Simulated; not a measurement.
Records of electronic-structure calculations.

## Al wire along [100], 13 atoms a period: bands along the axis

The cell holds 13 atoms: 13 Al. Cell: a = 14.880 Å, b = 14.880 Å, c = 4.092 Å, α = 90.0°, β = 90.0°, γ = 90.0°. Vacuum lies along a and b. The structure's axis is c.

* method: DFT PBE, plane waves, PAW; relaxation of a wire's period; PAW set soft_1 (and 1 further level or step)
* program: unnamed code
* settings of one run: cutoff 420 eV, 1×1×20 k-mesh, Fermi-Dirac occupations, smearing width 0.05 eV, PAW set soft 1
* cost: 2 runs, 80 s in all on 4 threads of Arm Neoverse V1, shared host (the runs of this entry)
* notes: Values taken over the cell’s volume include its vacuum.
* cell length, PBE: 4.092 Å
* ballistic conductance by band crossings, a lower bound, PBE: 5 G₀

Under PBE the cell's length is 4.09 Å, and the bands cross the Fermi level 5 times between Γ and Z, which gives a perfect wire at least 5 G₀ (opposite crossings within one step of the path cancel in such a count).

[Hosts, paths, dates, database ids (printed as entryN), source tags and the programs' standing remarks are cut or masked in the printed files.]
